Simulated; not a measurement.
**λ, α²F and ρ(T) of TiFe in the B2 ordering**

How good a conductor is TiFe in the B2 ordering when only phonons scatter, and how much computing does the answer need?

Main program and level: unnamed code; DFT PBEsol, scalar-relativistic, plane waves, PAW.

### 1. Starting point

Symmetry: Pm-3m, No. 221, cubic system. The conventional cell has a = 3.089 Å, b = 3.089 Å, c = 3.089 Å, α = 90.00°, β = 90.00°, γ = 90.00°. Nearest to Fe lie 8 Ti at 2.68 Å. Nearest to Ti lie 8 Fe at 2.68 Å. Farther neighbours are not listed.

### 2. Rough relaxation

The start is far from rest, so a relaxation with loose thresholds does the first part.

File input.yaml:

```yaml
crystal:
  lattice:
    - [3.08893, 0.0, 0.0]
    - [0.0, 3.08893, 0.0]
    - [0.0, 0.0, 3.08893]
  atoms:
    - { symbol: Fe, position: [0.0, 0.0, 0.0], spin: 0.21 }
    - { symbol: Ti, position: [0.5, 0.5, 0.5] }
kpoints:
  mp_grid: { grid: [6, 6, 6] }
hamiltonian:
  xc: pbesol
scf:
  occupations: { method: gaussian, width: 0.1 }
output:
  forces: true
  stress: true
  eigenvalues: true
  populations: true
magnetization:
  spin_polarized: true
relax:
  adjacent_minimum: "off"
  f_tol: 0.05
  max_steps: 80
  cell: { stress_tol: 0.5 }
```

On the command line:

```sh
dft run input.yaml --threads 4 --pin off --max-ram 8192MiB --backend cpu --events-out ev --progress --plain --runs-dir out
```

Numbers of over 12 decimals in the logs are rounded to 6 here.

Output:

```text
The last accepted step is kept in <dir> (removed where the run ends without a failure and the disk answers)
Engine: dft, aarch64-unknown-linux-gnu
Pseudopotentials: kind: paw
Pseudopotential: Fe, paw, valence charge 16, recommended cutoff 420 eV (normal), Fe.paw
Pseudopotential: Ti, paw, valence charge 12, recommended cutoff 420 eV (normal), Ti.paw
Functional definition: PBEsol
  exchange = pbesol_x
  correlation = pbesol_c
Crystal: 2 atoms, lattice volume = 29.473 Å³
Basis set: ecut = 420 eV, 587 PW (Γ), exchange–correlation on 48×48×48 points (8 copies of the dense FFT grid, shifted against one another)
Bands: 19, of which v1, the nominal top of the filled ones, is band 14 counted from 1 (13 counted from 0)
Symmetry: 48 space group operations
Space group: Pm-3m (ITA 221), of the structure as read, at distance tolerance 3.1e-5 Å
Magnetic group: BNS 221.92 (UNI 1594), of the structure as read, at distance tolerance 3.1e-5 Å
k-points: 20 of 216
Non-local potential: Fe, projectors of the file, l = 0: 3, l = 1: 2, l = 2: 3, l = 3: 1
Non-local potential: Ti, projectors of the file, l = 0: 3, l = 1: 2, l = 2: 3, l = 3: 1
PAW form: soft (Blöchl's): semilocal exchange-correlation on the pseudo side does not see the compensation charge
PAW frozen core: Fe, regenerated for the run's functional, and the local potential with it (the file was generated under x = pbe(κ = 0.804, μ = 0.219515), c = pbe(β = 0.066725))
PAW frozen core: Ti, regenerated for the run's functional, and the local potential with it (the file was generated under x = pbe(κ = 0.804, μ = 0.219515), c = pbe(β = 0.066725))
PAW one-centre angular grid: Fe, 590 points (default); XC on 64 Gauss nodes
PAW one-centre angular grid: Ti, 590 points (default); XC on 64 Gauss nodes
Initial density: superposition of atomic densities (chi_scale 0.1, normalization cell)
Starting moments: Σ|m| = 0.21 μB on 1 of 2 sites
Initial wavefunctions: pseudopotential atomic-orbital guess
Functional: x = pbesol(κ = 0.804, μ = 0.123457), c = pbesol(β = 0.046)
SCF iter   1: F=—  HF=-6923.484546 eV  |F-HF|=—  |Δ(HF+E_count)|=         —  Δρ=6.11e-2 (↑6.11e-2 ↓5.38e-2)  dr2=2.44e0  dr2_m=6.97e-3  M=0.033 μB ∫|m|=0.236 μB  β_m=0.30  ethr=3.10e-3  ⟨swp⟩=3.9  Hψ=2877  notcnv=0
Mixer restart at iter 1: flushing history
preconditioner: auto → none  [metal: Δε(μ)=0.119 eV  Ē_g=4.126 eV  σ=0.100 eV  W_gap=0.49  n_scr=6 (ndim 8)  ℏωp=23.7 eV  f_vac=0.000  D(μ)=0.39/eV (n_scr^D=0)  sad-step TF]
SCF iter   2: F=—  HF=-6922.699845 eV  |F-HF|=—  |Δ(HF+E_count)|=   7.85e-1  Δρ=3.01e-2 (↑3.01e-2 ↓2.83e-2)  dr2=8.18e-1  dr2_m=3.17e-3  M=0.035 μB ∫|m|=0.238 μB  β_m=0.39  ethr=3.10e-3  ⟨swp⟩=2.2  Hψ=1474  notcnv=0  defer=23
SCF iter   3: F=—  HF=-6923.168500 eV  |F-HF|=—  |Δ(HF+E_count)|=   4.69e-1  Δρ=2.31e-2 (↑2.31e-2 ↓2.26e-2)  dr2=4.96e-1  dr2_m=1.51e-3  M=0.027 μB ∫|m|=0.246 μB  β_m=0.34  ethr=2.92e-3  ⟨swp⟩=3.0  Hψ=1425  notcnv=0  defer=23
SCF iter   4: F=—  HF=-6923.037980 eV  |F-HF|=—  |Δ(HF+E_count)|=   1.31e-1  Δρ=1.02e-2 (↑8.73e-3 ↓1.02e-2)  dr2=8.32e-2  dr2_m=5.86e-4  M=0.030 μB ∫|m|=0.238 μB  β_m=0.45  ethr=1.77e-3  ⟨swp⟩=2.1  Hψ=1247  notcnv=0  defer=21
SCF iter   5: F=—  HF=-6923.197378 eV  |F-HF|=—  |Δ(HF+E_count)|=         —  Δρ=5.98e-3 (↑3.80e-3 ↓5.98e-3)  dr2=3.20e-2  dr2_m=3.48e-4  M=0.032 μB ∫|m|=0.217 μB  β_m=0.45  ethr=2.97e-4  ⟨swp⟩=2.1  Hψ=1195  notcnv=0  defer=21
Mixer restart at iter 5: flushing history
SCF iter   6: F=—  HF=-6923.250769 eV  |F-HF|=—  |Δ(HF+E_count)|=   5.34e-2  Δρ=7.42e-3 (↑7.42e-3 ↓6.68e-3)  dr2=5.09e-2  dr2_m=6.72e-5  M=0.033 μB ∫|m|=0.222 μB  β_m=0.33  ethr=1.14e-4  ⟨swp⟩=2.1  Hψ=1447  notcnv=0  defer=21
SCF iter   7: F=—  HF=-6923.233501 eV  |F-HF|=—  |Δ(HF+E_count)|=   1.73e-2  Δρ=1.37e-3 (↑9.11e-4 ↓1.37e-3)  dr2=1.81e-3  dr2_m=3.75e-5  M=0.035 μB ∫|m|=0.223 μB  β_m=0.43  ethr=1.14e-4  ⟨swp⟩=2.1  Hψ=1208  notcnv=0  defer=21
SCF iter   8: F=—  HF=-6923.243816 eV  |F-HF|=—  |Δ(HF+E_count)|=   1.03e-2  Δρ=1.53e-3 (↑1.53e-3 ↓4.26e-4)  dr2=1.26e-3  dr2_m=1.16e-4  M=0.040 μB ∫|m|=0.237 μB  β_m=0.71  ethr=6.47e-6  ⟨swp⟩=2.0  Hψ=1013  notcnv=0  defer=21
SCF iter   9: F=—  HF=-6923.246457 eV  |F-HF|=—  |Δ(HF+E_count)|=   2.64e-3  Δρ=1.88e-3 (↑1.88e-3 ↓1.00e-3)  dr2=3.15e-3  dr2_m=6.69e-5  M=0.043 μB ∫|m|=0.260 μB  β_m=0.75  ethr=4.48e-6  ⟨swp⟩=2.0  Hψ=930  notcnv=0  defer=21
SCF iter  10: F=—  HF=-6923.247166 eV  |F-HF|=—  |Δ(HF+E_count)|=   7.08e-4  Δρ=1.52e-3 (↑1.52e-3 ↓5.35e-4)  dr2=7.26e-4  dr2_m=1.27e-4  M=0.047 μB ∫|m|=0.288 μB  β_m=0.29  ethr=4.48e-6  ⟨swp⟩=2.0  Hψ=1080  notcnv=0  defer=21
SCF iter  11: F=—  HF=-6923.247148 eV  |F-HF|=—  |Δ(HF+E_count)|=   1.74e-5  Δρ=6.44e-4 (↑1.93e-4 ↓6.44e-4)  dr2=1.35e-4  dr2_m=1.80e-5  M=0.046 μB ∫|m|=0.298 μB  β_m=0.82  ethr=2.59e-6  ⟨swp⟩=2.2  Hψ=1102  notcnv=0  defer=21
SCF iter  12: F=—  HF=-6923.247173 eV  |F-HF|=—  |Δ(HF+E_count)|=   2.49e-5  Δρ=2.78e-4 (↑8.04e-5 ↓2.78e-4)  dr2=1.40e-5  dr2_m=8.51e-6  M=0.047 μB ∫|m|=0.323 μB  β_m=0.91  ethr=4.84e-7  ⟨swp⟩=1.9  Hψ=954  notcnv=0  defer=21
SCF iter  13: F=—  HF=-6923.247175 eV  |F-HF|=—  |Δ(HF+E_count)|=   1.89e-6  Δρ=6.03e-5 (↑6.03e-5 ↓3.70e-5)  dr2=3.11e-6  dr2_m=3.78e-8  M=0.047 μB ∫|m|=0.339 μB  β_m=0.89  ethr=5.01e-8  ⟨swp⟩=2.0  Hψ=1012  notcnv=0  defer=21
SCF iter  14: F=—  HF=-6923.247176 eV  |F-HF|=—  |Δ(HF+E_count)|=   5.75e-7  Δρ=6.22e-6 (↑6.22e-6 ↓3.03e-6)  dr2=2.05e-8  dr2_m=2.16e-9  M=0.047 μB ∫|m|=0.341 μB  β_m=0.92  ethr=1.11e-8  ⟨swp⟩=1.9  Hψ=943  notcnv=0  defer=21
SCF iter  15: F=—  HF=-6923.247176 eV  |F-HF|=—  |Δ(HF+E_count)|=   4.78e-9  Δρ=8.38e-6 (↑8.38e-6 ↓4.21e-6)  dr2=5.32e-8  dr2_m=1.19e-9  M=0.047 μB ∫|m|=0.341 μB  β_m=0.92  ethr=7.33e-11  ⟨swp⟩=2.0  Hψ=1003  notcnv=0  defer=21
SCF iter  16: F=—  HF=-6923.247176 eV  |F-HF|=—  |Δ(HF+E_count)|=   3.38e-9  Δρ=2.73e-6 (↑2.73e-6 ↓1.43e-6)  dr2=5.68e-9  dr2_m=1.17e-10  M=0.047 μB ∫|m|=0.341 μB  β_m=0.95  ethr=7.33e-11  ⟨swp⟩=1.9  Hψ=915  notcnv=0  defer=21
SCF iter  17: F=-6923.247176 eV  HF=-6923.247176 eV  |F-HF|=1.48e-10  |Δ(HF+E_count)|=  2.33e-10  Δρ=3.91e-7 (↑3.91e-7 ↓2.86e-7)  dr2=1.54e-10  dr2_m=1.35e-12  M=0.047 μB ∫|m|=0.341 μB  ethr=2.03e-11  ⟨swp⟩=4.0  Hψ=2173  notcnv=0
SCF 1 converged in 17 iterations: F = -6923.247176 eV  dr2 = 1.54e-10
  greatest PAW one-centre occupation: 1.000 electrons in one spin orbital (limit 2), on the Fe atom at site 0 (counted from 0), in its partial waves of l = 0
[...]
iter 12 did not close the SCF: its close was put off for a magnetic moment that had not settled (scf_convergence_deferred on its scf_iter line)
SCF iter  12: F=-6923.661740 eV  HF=-6923.661740 eV  |F-HF|=9.87e-8  |Δ(HF+E_count)|=   1.40e-8  Δρ=1.17e-5 (↑1.17e-5 ↓8.09e-6)  dr2=1.05e-7  dr2_m=8.25e-10  M=0.050 μB ∫|m|=0.178 μB  β_m=1.00  ethr=2.20e-11  ⟨swp⟩=1.3  Hψ=2050  notcnv=0
SCF iter  13: F=-6923.661740 eV  HF=-6923.661740 eV  |F-HF|=4.91e-9  |Δ(HF+E_count)|=   4.99e-9  Δρ=2.58e-6 (↑2.58e-6 ↓1.84e-6)  dr2=5.18e-9  dr2_m=3.50e-11  M=0.050 μB ∫|m|=0.178 μB  ethr=2.20e-11  ⟨swp⟩=1.4  Hψ=1823  notcnv=0
SCF 3 converged in 13 iterations: F = -6923.661740 eV  dr2 = 5.18e-9
relax step   3: F+E_penalty+E_count = -6923.66174009 eV  Δ(F+E_penalty+E_count) = -5.485e-3 eV  max|allowed force component| = 5.259e-30 eV/Å  Δτ_max = 0.0000 Å  P = +1.224 GPa  Ω = 24.745 Å³  energy of the carried Pulay correction = +1.244e-3 eV  (13 SCF iters, dr2 threshold 2.00e-7 eV, accepted)
[...]
relax step   4: F+E_penalty+E_count = -6923.66224606 eV  Δ(F+E_penalty+E_count) = -5.060e-4 eV  max|allowed force component| = 5.884e-30 eV/Å  Δτ_max = 0.0000 Å  P = -0.003 GPa  Ω = 24.889 Å³  energy of the carried Pulay correction = +1.203e-3 eV  (10 SCF iters, dr2 threshold 2.00e-7 eV, accepted)
Basis set: ecut = 420 eV, 461 PW (Γ), exchange–correlation on 40×40×40 points (8 copies of the dense FFT grid, shifted against one another)
Initial wavefunctions: pseudopotential atomic-orbital guess (no wavefunctions were taken with the density)
iter 1 solved again at ethr=4.36e-8 eV; its pass at ethr=3.10e-3 eV (dr2=1.22e-5 eV) is discarded
SCF iter   1: F=—  HF=-6923.661029 eV  |F-HF|=—  |Δ(HF+E_count)|=         —  Δρ=1.66e-4 (↑1.66e-4 ↓1.30e-4)  dr2=1.15e-5  dr2_m=1.63e-7  M=0.049 μB ∫|m|=0.180 μB  β_m=0.65  ethr=4.36e-8  ⟨swp⟩=3.0  Hψ=5101  notcnv=0
preconditioner: auto → none  [metal: Δε(μ)=0.051 eV  Ē_g=4.296 eV  σ=0.100 eV  W_gap=0.28  n_scr=0 (ndim 8)  ℏωp=25.8 eV  f_vac=0.000  D(μ)=1.37/eV (n_scr^D=18)]
SCF iter   2: F=—  HF=-6923.661028 eV  |F-HF|=—  |Δ(HF+E_count)|=   6.97e-7  Δρ=1.47e-4 (↑1.10e-4 ↓1.47e-4)  dr2=1.43e-5  dr2_m=1.23e-7  M=0.049 μB ∫|m|=0.180 μB  β_m=0.36  ethr=4.11e-8  ⟨swp⟩=2.1  Hψ=1114  notcnv=0
SCF iter   3: F=—  HF=-6923.661029 eV  |F-HF|=—  |Δ(HF+E_count)|=   9.87e-7  Δρ=6.06e-5 (↑6.06e-5 ↓4.37e-5)  dr2=6.65e-7  dr2_m=6.91e-8  M=0.049 μB ∫|m|=0.180 μB  β_m=0.43  ethr=4.11e-8  ⟨swp⟩=2.1  Hψ=1047  notcnv=0
SCF iter   4: F=—  HF=-6923.661030 eV  |F-HF|=—  |Δ(HF+E_count)|=   5.19e-7  Δρ=1.71e-5 (↑1.26e-5 ↓1.71e-5)  dr2=1.30e-7  dr2_m=3.20e-9  M=0.049 μB ∫|m|=0.180 μB  β_m=0.43  ethr=2.37e-9  ⟨swp⟩=2.1  Hψ=893  notcnv=0
SCF iter   5: F=—  HF=-6923.661030 eV  |F-HF|=—  |Δ(HF+E_count)|=   4.65e-7  Δρ=1.15e-5 (↑9.88e-6 ↓1.15e-5)  dr2=1.18e-7  dr2_m=6.11e-10  M=0.050 μB ∫|m|=0.180 μB  β_m=0.71  ethr=4.64e-10  ⟨swp⟩=2.0  Hψ=988  notcnv=0
SCF iter   6: F=—  HF=-6923.661031 eV  |F-HF|=—  |Δ(HF+E_count)|=   7.04e-7  Δρ=1.35e-5 (↑1.35e-5 ↓3.59e-6)  dr2=7.05e-8  dr2_m=6.57e-9  M=0.050 μB ∫|m|=0.180 μB  β_m=0.86  ethr=4.21e-10  ⟨swp⟩=2.4  Hψ=1224  notcnv=0
SCF iter   7: F=—  HF=-6923.661031 eV  |F-HF|=—  |Δ(HF+E_count)|=   2.76e-7  Δρ=6.38e-6 (↑6.38e-6 ↓6.16e-6)  dr2=4.55e-10  dr2_m=8.83e-9  M=0.050 μB ∫|m|=0.181 μB  β_m=0.93  ethr=2.52e-10  ⟨swp⟩=2.1  Hψ=1344  notcnv=0
SCF iter   8: F=—  HF=-6923.661031 eV  |F-HF|=—  |Δ(HF+E_count)|=   1.53e-9  Δρ=1.63e-6 (↑1.63e-6 ↓1.03e-6)  dr2=8.75e-10  dr2_m=1.05e-10  M=0.050 μB ∫|m|=0.181 μB  β_m=0.96  ethr=1.62e-12  ⟨swp⟩=2.4  Hψ=1357  notcnv=0
SCF iter   9: F=—  HF=-6923.661031 eV  |F-HF|=—  |Δ(HF+E_count)|=  2.25e-10  Δρ=9.92e-7 (↑9.92e-7 ↓2.33e-7)  dr2=1.72e-10  dr2_m=8.28e-11  M=0.050 μB ∫|m|=0.181 μB  β_m=0.98  ethr=1.62e-12  ⟨swp⟩=2.4  Hψ=1089  notcnv=0
SCF iter  10: F=-6923.661031 eV  HF=-6923.661031 eV  |F-HF|=1.57e-9  |Δ(HF+E_count)|=  4.34e-10  Δρ=1.41e-6 (↑1.41e-6 ↓1.09e-6)  dr2=1.67e-9  dr2_m=8.32e-12  M=0.050 μB ∫|m|=0.181 μB  ethr=1.00e-12  ⟨swp⟩=1.8  Hψ=2357  notcnv=0
SCF 5 converged in 10 iterations: F = -6923.661031 eV  dr2 = 1.67e-9
relax step   5: F+E_penalty+E_count = -6923.66103140 eV  Δ(F+E_penalty+E_count) = +1.215e-3 eV  max|allowed force component| = 1.479e-30 eV/Å  Δτ_max = 0.0000 Å  P = +0.018 GPa  Ω = 24.889 Å³  stress off target by 1.78e-2 GPa  SCF on the basis re-selected at this cell (its energy is not comparable with the rows above)  (10 SCF iters)
basis re-selected at this cell: Δ(F+E_penalty+E_count) = +1.215e-3 eV, ΔP = +0.021 GPa vs the last step (what re-selecting the basis moved, of the pressure what is left beyond the Pulay correction that the steps carried, after the strain that the cell walked since its last selection, with what the two solves' SCF thresholds leave and, on support functions, any second-order correction that the steps lacked; it is no measure of the basis error at this ecutwfc). The dense FFT grid was sized anew with the basis: this SCF ran on 20×20×20 points, the steps before it on 24×24×24, so part of this shift can come from that change (see relax.cell in the input reference). [rest of the remark cut]
SCF converged after 10 iterations
Magnetization: 0.0497 μB (14.0249 up, 13.9751 down)
Absolute magnetization: 0.1809 μB (∫|ρ↑−ρ↓|, with the PAW one-centre terms)
Spin contamination: 0.0087 ħ² per cell (⟨S²⟩ above its minimum at these occupations)
Per-site moments (μB) at R_I (Å): [(0.114304, 1.043018), (-0.041467, 1.043018)]
Free energy (F): -6923.661031 eV
Harris-Foulkes:  -6923.661031 eV  (|F-HF|=1.57e-9)
Internal energy: -6923.654196 eV  (E = F + TS)
E sigma→0 (E₀):  -6923.657614 eV
Entropy (-TS):   -0.006835 eV (-3.418 meV/atom)
Fermi energy:    18.029910 eV
--- Per-component energies (eV) ---
  E_band       = -324.054766
  E_kinetic    = 631.870994
  E_local      = -2860.742553  (includes V_loc(G=0)·N_el)
  E_nonlocal   = 223.234821
  E_hartree    = 1212.269970
  E_xc         = -216.904904
  E_vxc        = -277.046395  (∫ρ·V_xc dr)
  E_paw        = -2355.673646  (= ΣΔE_a)
  E_vpaw       = -465.914345  (= ΣTr[D̂ρ^β])
  E_aug_tail   = 0.000956  (compensation charges beyond the density's cutoff)
  E_ewald      = -3558.028421
  E_core_change = 0.318586  (= ΣΔE_core)
  E_smearing   = -0.006835  (= −TS)
  E_closure    = -0.000000  (closes the sum)
  Σ components = -6923.661031   (vs F -6923.661031, Δ=0.00e0)
--- Forces (eV/Å), atoms counted from 1 ---
  atom   1  Fe     0.00000000    -0.00000000     0.00000000
  atom   2  Ti     0.00000000    -0.00000000     0.00000000
  max |Σ_I F_I| component: 3.35e-30 eV/Å
--- Stress (GPa, compression-positive) ---
        0.017795      -0.000000      -0.000000
       -0.000000       0.017795      -0.000000
       -0.000000      -0.000000       0.017795
  P = ⅓ Tr σ = 0.0178 GPa (0.178 kbar)
--- Band table (eV; the first three rows and the last of 40) ---
  k-point 0 ↑: bands = [... 10 lower, 14.0485, 16.9535, 16.9535, 16.9535, 19.3333, 19.3333, 21.4120, 21.4120, ... 1 higher]
  k-point 1 ↑: bands = [... 10 lower, 14.3405, 16.9157, 16.9157, 17.0781, 18.9780, 19.4509, 20.6557, 20.6557, ... 1 higher]
  k-point 2 ↑: bands = [... 10 lower, 15.0715, 16.8788, 16.8788, 17.3604, 18.0676, 19.3862, 19.4901, 19.4901, ... 1 higher]
  k-point 19 ↓: bands = [... 10 lower, 15.8633, 16.0170, 16.0170, 16.0170, 18.1879, 18.1879, 21.7049, 21.7049, ... 1 higher]
--- Relaxed structure (4 steps of the walk, 4 accepted, 1 SCFs on fresh bases) ---
  F+E_penalty+E_count = -6923.66103140 eV   max|allowed force component| = 1.479e-30 eV/Å   (the final SCF, on the basis selected at the relaxed cell)
  cell:  # Å, volume = 24.8893 Å³
    - [2.919694, 0, 0]
    - [0, 2.919694, 0]
    - [0, 0.0, 2.919694]
  atoms:
    - { symbol: Fe, position: [0, 0, 0.0] }
    - { symbol: Ti, position: [0.5, 0.5, 0.5] }
--- Löwdin populations: 2 sites ---
  site symbol       q [e]    m [muB]
     0     Fe     15.9327     0.1172
     1     Ti     11.7469    -0.0598
  spilling = 0.011441 (of n_electrons = 28.000000)
```

It took 4.8 s on 4 threads of Arm Neoverse V1, shared host; peak memory 0.32 GiB.

Step by step:

| step | energy less that of the first step (eV) | largest force component (eV/Å) | pressure (GPa) | volume (Å³) |
| --- | --- | --- | --- | --- |
| 1 | 0.0000 | 0.0000 | -25.03 | 29.47 |
| 2 | -0.4091 | 0.0000 | -3.84 | 25.37 |
| 3 | -0.4146 | 0.0000 | 1.22 | 24.74 |
| 4 | -0.4151 | 0.0000 | 0.00 | 24.89 |
| 5* | -0.4139 | 0.0000 | 0.02 | 24.89 |

Relaxation steps marked * repeat the geometry before them on a plane-wave basis chosen anew for their cell, so energy and pressure can jump there.

Forces are held to the 48 operations that the run works with; a distortion that breaks them can't arise in this run.

| conventional cell, symmetrised | before | after | change |
| --- | --- | --- | --- |
| a (Å) | 3.089 | 2.920 | -5.5 % |
| b (Å) | 3.089 | 2.920 | -5.5 % |
| c (Å) | 3.089 | 2.920 | -5.5 % |
| volume (Å³/atom) | 14.74 | 12.44 | -15.6 % |

Final coordinates:

```
Fe Ti
1.0
     2.91969    0.00000    0.00000
     0.00000    2.91969    0.00000
     0.00000    0.00000    2.91969
Fe Ti
1 1
Direct
  0.00000 0.00000 0.00000
  0.50000 0.50000 0.50000
```

Numbers from this step:

```yaml
magnetization: 0.04972 μB
absolute_magnetization: 0.1809 μB
site_moments: 0.1143, -0.04147 μB
pressure: 0.01779 GPa
volume_per_atom: 12.44 Å³
metallic_on_mesh: yes
gap_on_the_k_mesh: 0 eV
```

The largest force is now zero by symmetry and the largest stress component 0.018 GPa.

### 3. Relaxation

The structure is brought to rest under this functional.

input.yaml, the sections that differ from step 2:

```yaml
crystal:
  lattice:
    - [2.9196938078, 0.0, 0.0]
    - [0.0, 2.9196938078, 0.0]
    - [0.0, 0.0, 2.9196938078]
  atoms:
    - { symbol: Fe, position: [0.0, 0.0, 0.0], spin: 0.13 }
    - { symbol: Ti, position: [0.5, 0.5, 0.5] }
kpoints:
  mp_grid: { grid: [10, 10, 10] }
relax:
  adjacent_minimum: "off"
  f_tol: 0.005
  max_steps: 80
  cell: { stress_tol: 0.05 }
# hamiltonian, scf, output, magnetization: as in step 2
```

Output:

```text
[the first part of the log is left out]
  E_ewald      = -3563.417258
  E_core_change = 0.318586  (= ΣΔE_core)
  E_smearing   = -0.003522  (= −TS)
  E_closure    = 0.000000  (closes the sum)
  Σ components = -6923.699010   (vs F -6923.699010, Δ=0.00e0)
[...]
--- Stress (GPa, compression-positive) ---
       -0.001166       0.000000       0.000000
        0.000000      -0.001166       0.000000
       -0.000000       0.000000      -0.001166
  P = ⅓ Tr σ = -0.0012 GPa (-0.012 kbar)
--- Band table (eV; the first three rows and the last of 112) ---
[...]
--- Relaxed structure (3 steps of the walk, 3 accepted, 1 SCFs on fresh bases) ---
[...]
cell:  # Å, volume = 24.7765 Å³
    - [2.915278, 0, 0]
    - [0, 2.915278, 0.0]
    - [0, 0.0, 2.915278]
  atoms:
    - { symbol: Fe, position: [0, 0, 0] }
    - { symbol: Ti, position: [0.500000, 0.500000, 0.500000] }
--- Löwdin populations: 2 sites ---
  site symbol       q [e]    m [muB]
     0     Fe     15.9575     0.0000
     1     Ti     11.7391    -0.0000
  spilling = 0.010837 (of n_electrons = 28.000000)
```

The job ended after 5.9 s (4 threads; peak memory 0.36 GiB; 20 s of CPU time).

Relaxation path:

| step | energy less that of the first step (eV) | largest force component (eV/Å) | pressure (GPa) | volume (Å³) |
| --- | --- | --- | --- | --- |
| 1 | 0.0000 | 0.0000 | -0.95 | 24.89 |
| 2 | -0.0004 | 0.0000 | -0.09 | 24.79 |
| 3 | -0.0004 | 0.0000 | 0.00 | 24.78 |
| 4 | -0.0003 | 0.0000 | 0.00 | 24.78 |

The log counts 1 steps on a newly chosen plane-wave basis, not all of them marked here; energy and pressure can jump at such steps.

| conventional cell, symmetrised | before | after | change |
| --- | --- | --- | --- |
| a (Å) | 2.920 | 2.915 | -0.2 % |
| b (Å) | 2.920 | 2.915 | -0.2 % |
| c (Å) | 2.920 | 2.915 | -0.2 % |
| volume (Å³/atom) | 12.44 | 12.39 | -0.5 % |

The relaxed structure:

```cif
data_structure
_symmetry_space_group_name_H-M 'P 1'
_symmetry_Int_Tables_number 1
_cell_length_a 2.9153
_cell_length_b 2.9153
_cell_length_c 2.9153
_cell_angle_alpha 90.000
_cell_angle_beta 90.000
_cell_angle_gamma 90.000
_cell_volume 24.78
loop_
_atom_site_label
_atom_site_type_symbol
_atom_site_fract_x
_atom_site_fract_y
_atom_site_fract_z
_atom_site_occupancy
Fe1 Fe 0.00000 0.00000 0.00000 1
Ti2 Ti 0.50000 0.50000 0.50000 1
```

This step gave:

* pressure: -0.001166 GPa
* volume per atom: 12.39 Å³

The largest force is now zero by symmetry and the largest stress component 0.0012 GPa, small enough for phonons.

(Part 1 of 4 ends here.)

[Logs are printed without paths, hosts, clocks, repeated set-up lines and the standing remarks that a program may print on its own settings, such as how far it seeks lower states.]

[Hosts, paths, dates, database ids (printed as entryN), source tags and the programs' standing remarks are cut or masked in the printed files.]
